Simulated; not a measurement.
## SrZrO3 (model cell, started as cubic perovskite with Zr in the octahedra), mode at q = (-0.5, -0.5, -0.5) of 182.7i cm⁻¹, pattern of space group no. 167: energy from the parent against largest atomic shift, fitted and tested on a withheld row

System: SrZrO3 (model cell, started as cubic perovskite with Zr in the octahedra), mode at q = (-0.5, -0.5, -0.5) of 182.7i cm⁻¹, pattern of space group no. 167, 2 Sr, 2 Zr and 6 O in the cell. Cell as run: a = 5.840, b = 5.840, c = 5.840 Å, angles 90.0, 60.0, 60.0°, 10 atoms. From the study “SrZrO3 (model cell, started as cubic perovskite with Zr in the octahedra): a soft mode frozen in”.

Method: DFT PBEsol, scalar-relativistic, plane waves, PAW; PAW set soft_1. Settings shared by all rows: cutoff 420 eV. Each path keeps the symmetry of its pattern, so a lower phase may lie along a pattern not tried. The starting cell was built on a prototype and not taken from a measurement, so the phase need not exist.

Results; the value marked ? is withheld:

```
largest atomic shift (Å)  energy from the parent (meV/atom)
                       0                               0.00
                    0.04                              -0.94
                    0.08                              -3.69
                    0.14                             -10.76
                    0.22                             -23.76
                    0.32                             -39.57
                    0.45                             -41.07
                     0.6                                  ?
```

Choose a law, fit it, and give the withheld energy from the parent (largest atomic shift = 0.6 Å).

**Law.** Measured from the parent, where it is zero, the energy is expanded in even powers of the amplitude, as for a mode whose two signs are alike. In symbols, E = c2 u² + c4 u⁴ + c6 u⁶, with energy from the parent in meV/atom.

**Fit.** Least squares on 6 rows gives c2 = -588.299, c4 = 2041.25 and c6 = -679.653.

```
largest atomic shift (Å)  computed      fit  computed − fit
                    0.04     -0.94   -0.936          -0.004
                    0.08     -3.69   -3.682          -0.008
                    0.14    -10.76  -10.752          -0.008
                    0.22    -23.76  -23.769           0.009
                    0.32    -39.57  -39.568          -0.002
                    0.45    -41.07  -41.070           0.000
```

The quadratic term is negative, so the parent is unstable along this mode; the fit's minimum lies at u = 0.395 Å, 44.7 meV/atom down.

**Prediction.** At largest atomic shift = 0.6 Å the law predicts 21.048 meV/atom. The computed value is 25.48 meV/atom, 4.432 above the prediction (21.1 % of it). The row lies beyond the fitted rows, so this is an extrapolation. The miss is 700 times the rms residual of the fit, 0.006.

So the prediction fails: the law follows the fitted rows but not this one.

Wall times in the study that this comes from, which may hold more runs than are used here (PBEsol, SrZrO3, cutoff 420 eV), all on 4 threads of Arm Neoverse V1, shared host:

| run | atoms | k-mesh | q-mesh | runs | wall time |
| --- | --- | --- | --- | --- | --- |
| SCF | 5 | 4×4×4 | – | 1 | 1.2 s |
| cell relaxation | 5 | 6×6×6 | – | 1 | 1.9 s |
| cell relaxation | 5 | 8×8×8 | – | 1 | 4 s |
| DFPT phonons | 5 | 8×8×8 | – | 1 | 57 s |
| DFPT phonons | 5 | 8×8×8 | 4×4×4 | 1 | 12 min |
| SCF | 10 | 6×6×6 | – | 16 | 2.2 to 5.7 s each |
| cell relaxation | 10 | 6×6×6 | – | 2 | 8.8 to 32 s each |
| DFPT phonons | 10 | 6×6×6 | – | 1 | 5.9 min |

[Logs are printed without paths, hosts, clocks, repeated set-up lines and the standing remarks that a program may print on its own settings, such as how far it seeks lower states.]

[Hosts, paths, dates, database ids (printed as entryN), source tags and the programs' standing remarks are cut or masked in the printed files.]
